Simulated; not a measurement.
# Gaps and decay in BaTiO3/SrTiO3 stacks, part 3 of 7

Aim: gap, minibands and decay constants of BaTiO3/SrTiO3 superlattices of several periods. The crystals are BaTiO3 perovskite(001) and SrTiO3 perovskite(001), on a common net of side 4.03 Å (+0.0 % and +2.3 % against typed lattice constants near PBE's). Layer spacings come from each crystal relaxed along the normal on that net, and the joins take the mean spacing. The stacks are then relaxed. The first steps treat the bulk crystals alone.

PBE DFT, plane waves, PAW files (the session's first sound run).

So far, gap on the k-mesh (eV): step 3 (band edges, strain 0, crystal BaTiO3 perovskite(001)) 1.77; step 5 (band edges, strain 0.0228, crystal SrTiO3 perovskite(001)) 1.72.

## 7. Band edges of the superlattice, atomic layers of each crystal 2×2, k-mesh 6×6×4

The band edges of this cell are searched, off the mesh as well. The next step's energy window follows from its gap.

input.yaml

```yaml
crystal:
  lattice:
    - [4.03, 0.0, 0.0]
    - [0.0, 4.03, 0.0]
    - [0.0, 0.0, 7.8941111364]
  atoms:
    - { symbol: O, position: [0.5, 0.0, -0.0056989832] }
    - { symbol: O, position: [0.0, 0.5, -0.0056989832] }
    - { symbol: Ti, position: [0.5, 0.5, -0.0025570778] }
    - { symbol: O, position: [0.5, 0.5, 0.2520529207] }
    - { symbol: Ba, position: [0.0, 0.0, 0.2519436032] }
    - { symbol: O, position: [0.5, 0.0, 0.5099151199] }
    - { symbol: O, position: [0.0, 0.5, 0.5099151199] }
    - { symbol: Ti, position: [0.5, 0.5, 0.5066723731] }
    - { symbol: O, position: [0.5, 0.5, 0.7520822987] }
    - { symbol: Sr, position: [0.0, 0.0, 0.7519243928] }
kpoints:
  mp_grid: { grid: [6, 6, 4] }
  band_path: { path: [VBM, CBM], npoints: 24 }
scf:
  occupations: { method: fixed }
  max_iter: 120
hamiltonian:
  xc: pbe
output:
  eigenvalues: true
  write_potential: true
  write_density: true
  volumetric_format: npy
  elf: true
```

Launch:

```sh
> dft run input.yaml --threads 8 --pin off --max-ram 20480MiB --backend cpu --events-out ev --progress --plain --runs-dir out
```

Numbers of over 12 decimals in the logs are rounded to 6 here.

Output:

```text
[...]
Crystal: 10 atoms, lattice volume = 128.207 Å³
Basis set: ecut = 420 eV, 2499 PW (Γ)
Bands: 50, of which v1, the nominal top of the filled ones, is band 40 counted from 1 (39 counted from 0)
Symmetry: 8 space group operations
[...]
k-points: 30 of 144 (time reversal used)
[...]
SCF iter   1: F=—  HF=-17914.005313 eV  |F-HF|=—  |Δ(HF+E_count)|=         —  Δρ=1.93e-3  dr2=4.15e-3  ethr=1.77e-3  ⟨swp⟩=4.8  Hψ=5600  notcnv=0  defer=191
[...]
SCF iter   7: F=-17914.007957 eV  HF=-17914.007957 eV  |F-HF|=4.48e-9  |Δ(HF+E_count)|=   4.93e-7  Δρ=5.97e-6  dr2=4.38e-8  ethr=1.25e-10  ⟨swp⟩=10.9  Hψ=7532  notcnv=0
SCF 1 converged in 7 iterations: F = -17914.007957 eV  dr2 = 4.38e-8
[...]
SCF converged after 7 iterations
Free energy (F): -17914.007957 eV
[...]
Internal energy: -17914.007957 eV  (E = F + TS)
E sigma→0 (E₀):  -17914.007957 eV
Fermi energy:    9.667097 eV
[...]
--- Band table (eV; the first three rows and the last of 30) ---
  k-point 0: bands = [... 36 lower, 8.9436, 9.3967, 9.3967, 9.4041, 11.4082, 11.4416, 11.4416, 11.5554, ... 6 higher]
  k-point 1: bands = [... 36 lower, 8.9908, 8.9908, 9.2926, 9.2926, 11.4285, 11.5335, 11.7735, 11.7735, ... 6 higher]
  k-point 2: bands = [... 36 lower, 9.1008, 9.1008, 9.1396, 9.1396, 11.4703, 11.4901, 12.3842, 12.3842, ... 6 higher]
  k-point 29: bands = [... 36 lower, 9.1137, 9.1137, 9.5748, 9.6075, 13.3989, 13.3989, 13.4060, 13.4060, ... 6 higher]
```

Elapsed: 14 s, on 8 threads of Intel Xeon at 2.70GHz, shared host; peak memory 0.8 GiB; 1.7 min of CPU time.

Numbers from this step:

| Quantity | Value |
| --- | --- |
| free energy | -17914.0080 eV |
| gap on the k-mesh | 1.741 eV |
| gap on path | 1.741 eV, by band count; negative where bands overlap |
| edge places on path | 0, 1.102 1/A along the path |

The electronic bands at the labelled points (eV, zero at the Fermi level (highest filled level under fixed occupations); v1 is the highest filled band, c1 the lowest empty one):

| point | v4 | v3 | v2 | v1 | c1 | c2 | c3 | c4 |
| --- | --- | --- | --- | --- | --- | --- | --- | --- |
| VBM | -0.11 | -0.04 | 0.00 | 0.00 | 3.42 | 3.42 | 3.83 | 4.03 |
| halfway | -0.90 | -0.66 | -0.63 | -0.51 | 2.64 | 2.76 | 2.99 | 3.18 |
| CBM | -0.72 | -0.27 | -0.27 | -0.26 | 1.74 | 1.77 | 1.77 | 1.89 |

ELF in the ca plane at fractional y = 0.000, with atoms of O and Ba and Sr within 0.2 Å of it. It is the smooth field of the valence electrons, not physical close to the nuclei.

Ten even steps from '0' (0.01) to '9' (0.86), each cell a mean:
```
0169612894000399469710
1038989971010169998301
6313899621465214763136
9841233116999620100389
7972000048868850001697
5983000059848951002796
8961011037989830001599
8621576313787411431158
3116999941232038996113
0059846983000289789600
0179500795000498139810
```
Columns run along c (7.9 Å), rows up along a (4.0 Å). Atoms in or near the plane, at fractional coordinates: O at (0.99, 0.50), Ba at (0.25, 0.00), O at (0.51, 0.50), Sr at (0.75, 0.00).

Electrostatic potential energy in the ca plane at fractional y = 0.000, with atoms of O and Ba and Sr within 0.2 Å of it. With pseudopotentials it is smooth inside the atoms' cores, unlike the true potential.

Values in eV, 6 rows by 16 columns, each cell a mean:
```
 13   9 -10 -26 -28 -19   2  12  13  10  -7 -50 -59 -28   6  12
 11  13   8  -1  -3   3  11  12  10  13   9   3   0   7  12  11
-30   2  14  12  12  13  12 -16 -34  -6  14  13  13  14   8 -25
-18   7  13  11  11  12  13  -7 -21   1  13  12  12  13  10 -14
 14  12   3  -9 -12  -3   9  13  14  12   6  -8 -14   1  10  13
 13   8 -14 -29 -31 -23   0  11  13   9 -13 -61 -67 -40   4  12
```
Columns run along c (7.9 Å; values clipped at the 3rd and 97th percentile), rows up along a (4.0 Å). Atoms in or near the plane, at fractional coordinates: O at (0.99, 0.50), Ba at (0.25, 0.00), O at (0.51, 0.50), Sr at (0.75, 0.00).

Valence density in the ca plane at fractional y = 0.000, with atoms of O and Ba and Sr within 0.2 Å of it. It is the smooth field of the valence electrons, not physical close to the nuclei.

Ten even steps from '0' (0.0 e/Å³) to '9' (6.9 e/Å³), each cell a mean:
```
0001101110000013332000
0000111100000001221000
0000010000000000000000
2100000000121000000002
7300000001585100000026
9400000001696100000028
4200000000353000000014
0000000000010000000000
0000111100000001110000
0001111100000012332000
0001100110000013233100
```
Columns run along c (7.9 Å), rows up along a (4.0 Å). Atoms in or near the plane, at fractional coordinates: O at (0.99, 0.50), Ba at (0.25, 0.00), O at (0.51, 0.50), Sr at (0.75, 0.00).

The searched edges give 1.74 eV, as on the mesh.

## 8. Minibands and complex bands along the stacking, atomic layers of each crystal 2×2, k-mesh 6×6×4

This step: PBE DFT, plane waves, PAW files; complex bands by layer matching along the plane's normal.

The whole cell is now the period, so open channels are minibands and Im kz is the decay through the stack.

Changes to input.yaml since step 7:

```diff
@@ -18,3 +18,2 @@
   mp_grid: { grid: [6, 6, 4] }
-  band_path: { path: [VBM, CBM], npoints: 24 }
 scf:
@@ -26,5 +25,6 @@
   eigenvalues: true
-  write_potential: true
-  write_density: true
-  volumetric_format: npy
-  elf: true
+  transmission:
+    leads: [[0, 0]]
+    kpoints: [[0.0, 0.0], [-0.5, -0.5]]
+    e_range: [-1.5, 3.24]
+    de: 0.07
```

Output:

```text
[...]
Crystal: 10 atoms, lattice volume = 128.207 Å³
Basis set: ecut = 420 eV, 2499 PW (Γ)
Bands: 50, of which v1, the nominal top of the filled ones, is band 40 counted from 1 (39 counted from 0)
Symmetry: 8 space group operations
[...]
k-points: 30 of 144 (time reversal used)
[...]
SCF iter   1: F=—  HF=-17914.005313 eV  |F-HF|=—  |Δ(HF+E_count)|=         —  Δρ=1.93e-3  dr2=4.15e-3  ethr=1.77e-3  ⟨swp⟩=4.8  Hψ=5600  notcnv=0  defer=191
[...]
SCF iter   7: F=-17914.007957 eV  HF=-17914.007957 eV  |F-HF|=4.48e-9  |Δ(HF+E_count)|=   4.93e-7  Δρ=5.97e-6  dr2=4.38e-8  ethr=1.25e-10  ⟨swp⟩=10.9  Hψ=7532  notcnv=0
SCF 1 converged in 7 iterations: F = -17914.007957 eV  dr2 = 4.38e-8
[...]
transmission: 11 of 22 steps passed
transmission: 22 of 22 steps passed
SCF converged after 7 iterations
Free energy (F): -17914.007957 eV
[...]
Internal energy: -17914.007957 eV  (E = F + TS)
E sigma→0 (E₀):  -17914.007957 eV
Fermi energy:    9.667097 eV
[...]
--- Band table (eV; the first three rows and the last of 30) ---
  k-point 0: bands = [... 36 lower, 8.9436, 9.3967, 9.3967, 9.4041, 11.4082, 11.4416, 11.4416, 11.5554, ... 6 higher]
  k-point 1: bands = [... 36 lower, 8.9908, 8.9908, 9.2926, 9.2926, 11.4285, 11.5335, 11.7735, 11.7735, ... 6 higher]
  k-point 2: bands = [... 36 lower, 9.1008, 9.1008, 9.1396, 9.1396, 11.4703, 11.4901, 12.3842, 12.3842, ... 6 higher]
  k-point 29: bands = [... 36 lower, 9.1137, 9.1137, 9.5748, 9.6075, 13.3989, 13.3989, 13.4060, 13.4060, ... 6 higher]
--- Transmission ---
  basis      : 145 plane waves across, 11 finite elements along
  points     : 2, as listed
  energies   : 68 from -1.500000 to 3.190000 eV about the Fermi level, 0.070000 eV apart; the leads are filled to 0.870532 eV, and channels, transmission and decay are at 0.880000 eV
  crystal 0  : O6Ti2Ba1Sr1, at the sites [0, 0], period 7.8941 Å: whole cells are its period
    offset         : up to 0.0000 Å between an atom of the period and one for which it stands
    channels       : 0.000000e0 a spin
    conductance    : none, the energies end too early or step too widely for 300 K: set another output.transmission.e_range or a lower de, or, where they end at an eighth of basis.ecutwfc, a higher one
    slowest decay  : 0.2426 /Å at (0.0000, 0.0000)
```

Wall time 13 s (8 threads); peak memory 0.96 GiB; 77 s of CPU time.

Numbers from this step:

```
decay constant at the filling level, zone centre          : 0.2426 Å⁻¹
decay constant at the filling level, slowest listed point : 0.2426 Å⁻¹
```

Lower lead, k parallel (0, 0); values up to 1.5 1/Å, a degenerate pair printed once or twice; energies at which all values exceed this have no row. The Im kz of the slowest decaying states by energy, zero at the highest filled level on the SCF mesh:

| energy (eV) | decay 1 (Å⁻¹) | decay 2 (Å⁻¹) | decay 3 (Å⁻¹) | decay 4 (Å⁻¹) |
| --- | --- | --- | --- | --- |
| -1.430 | 0.365 | 0.781 | 0.874 | 1.22 |
| -1.220 | 0.393 | 0.625 | 0.862 | 1.33 |
| -1.010 | 0.0902 | 0.136 | 0.418 | 0.474 |
| -0.800 | 0.214 | 0.240 | 0.264 | 0.439 |
| -0.590 | 0.291 | 0.312 | 0.457 | 0.826 |
| -0.380 | 0.353 | 0.360 | 0.472 | 0.814 |
| -0.170 | 0.0853 | 0.156 | 0.395 | 0.422 |
| -0.030 | 0.131 | 0.212 | 0.413 | 0.464 |
| 0.180 | 0.173 | 0.246 | 0.436 | 0.502 |
| 0.390 | 0.202 | 0.258 | 0.453 | 0.510 |
| 0.600 | 0.223 | 0.259 | 0.466 | 0.515 |
| 0.810 | 0.238 | 0.252 | 0.476 | 0.520 |
| 1.020 | 0.236 | 0.250 | 0.484 | 0.522 |
| 1.230 | 0.211 | 0.259 | 0.488 | 0.523 |
| 1.370 | 0.188 | 0.263 | 0.490 | 0.523 |
| 1.580 | 0.137 | 0.267 | 0.481 | 0.492 |
| 1.790 | 0.269 | 0.491 | 0.519 | 0.669 |
| 2.000 | 0.268 | 0.388 | 0.489 | 0.514 |
| 2.210 | 0.265 | 0.484 | 0.508 | 0.572 |
| 2.420 | 0.260 | 0.479 | 0.501 | 0.620 |
| 2.630 | 0.252 | 0.471 | 0.491 | 0.603 |
| 2.770 | 0.0179 | 0.245 | 0.465 | 0.484 |
| 2.980 | 0.231 | 0.455 | 0.471 | 0.573 |

Lower lead, k parallel (0, 0). Table of Re kz of states that move upwards by energy, zero at the highest filled level on the SCF mesh:

| energy (eV) | channel 1 (Å⁻¹) | channel 2 (Å⁻¹) | channel 3 (Å⁻¹) | channel 4 (Å⁻¹) |
| --- | --- | --- | --- | --- |
| -1.5000 | -0.304 | -0.304 | 0.367 | 0.392 |
| -1.2200 | -0.347 | -0.236 | -0.143 | -0.143 |
| -1.0100 | -0.289 | - | - | - |
| -0.7300 | -0.214 | - | - | - |
| -0.5200 | -0.374 | -0.374 | -0.151 | - |
| -0.2400 | - | - | - | - |
| -0.0300 | - | - | - | - |
| 0.2500 | - | - | - | - |
| 0.5300 | - | - | - | - |
| 0.7400 | - | - | - | - |
| 1.0200 | - | - | - | - |
| 1.2300 | - | - | - | - |
| 1.5100 | - | - | - | - |
| 1.7200 | - | - | - | - |
| 2.0000 | 0.161 | 0.161 | - | - |
| 2.2800 | 0.255 | 0.255 | - | - |
| 2.4900 | 0.317 | 0.317 | - | - |
| 2.7700 | - | - | - | - |
| 2.9800 | -0.340 | -0.340 | - | - |

Lower lead, k parallel (-0.5, -0.5); values up to 1.5 1/Å, a degenerate pair printed once or twice; energies at which all values exceed this have no row. Table of Im kz of the slowest decaying states by energy, zero at the highest filled level on the SCF mesh:

| energy (eV) | decay 1 (Å⁻¹) | decay 2 (Å⁻¹) | decay 3 (Å⁻¹) | decay 4 (Å⁻¹) |
| --- | --- | --- | --- | --- |
| -1.50 | 0.131 | 0.286 | 0.491 | 1.06 |
| -1.29 | 0.176 | 0.185 | 0.520 | 1.06 |
| -1.15 | 0.0489 | 0.198 | 0.537 | 1.06 |
| -0.94 | 0.226 | 0.561 | 1.04 | 1.06 |
| -0.73 | 0.248 | 0.583 | 0.956 | 1.06 |
| -0.59 | 0.00728 | 0.260 | 0.597 | 0.886 |
| -0.38 | 0.276 | 0.616 | 0.738 | 1.06 |
| -0.17 | 0.289 | 0.413 | 0.634 | 1.06 |
| -0.03 | 0.166 | 0.296 | 0.646 | 1.05 |
| 0.18 | 0.194 | 0.306 | 0.658 | 0.662 |
| 0.39 | 0.277 | 0.314 | 0.678 | 0.796 |
| 0.53 | 0.316 | 0.318 | 0.687 | 0.853 |
| 0.74 | 0.324 | 0.363 | 0.701 | 0.914 |
| 0.95 | 0.328 | 0.400 | 0.715 | 0.958 |
| 1.16 | 0.330 | 0.430 | 0.727 | 0.977 |
| 1.30 | 0.331 | 0.447 | 0.735 | 0.965 |
| 1.51 | 0.332 | 0.469 | 0.746 | 0.948 |
| 1.72 | 0.331 | 0.486 | 0.756 | 0.924 |
| 1.86 | 0.330 | 0.495 | 0.762 | 0.848 |
| 2.07 | 0.328 | 0.505 | 0.770 | 0.784 |
| 2.28 | 0.324 | 0.510 | 0.730 | 0.775 |
| 2.42 | 0.321 | 0.508 | 0.697 | 0.777 |
| 2.63 | 0.315 | 0.493 | 0.653 | 0.772 |
| 2.84 | 0.307 | 0.454 | 0.624 | 0.754 |
| 2.98 | 0.301 | 0.409 | 0.613 | 0.731 |
| 3.19 | 0.291 | 0.309 | 0.605 | 0.677 |

At the listed wavevectors the last open channel is at -0.03 eV and the next at +1.79 eV on the grid. At +0.88 eV, the grid energy nearest the filling level (the middle of the gap on the SCF mesh), the slowest state at the listed wavevectors decays with κ = 0.243 Å⁻¹, its amplitude falling by e over 4.1 Å.

(Part 3 of 7 ends here.)

[Logs are printed without paths, hosts, clocks, repeated set-up lines and the standing remarks that a program may print on its own settings, such as how far it seeks lower states.]

[Hosts, paths, dates, database ids (printed as entryN), source tags and the programs' standing remarks are cut or masked in the printed files.]
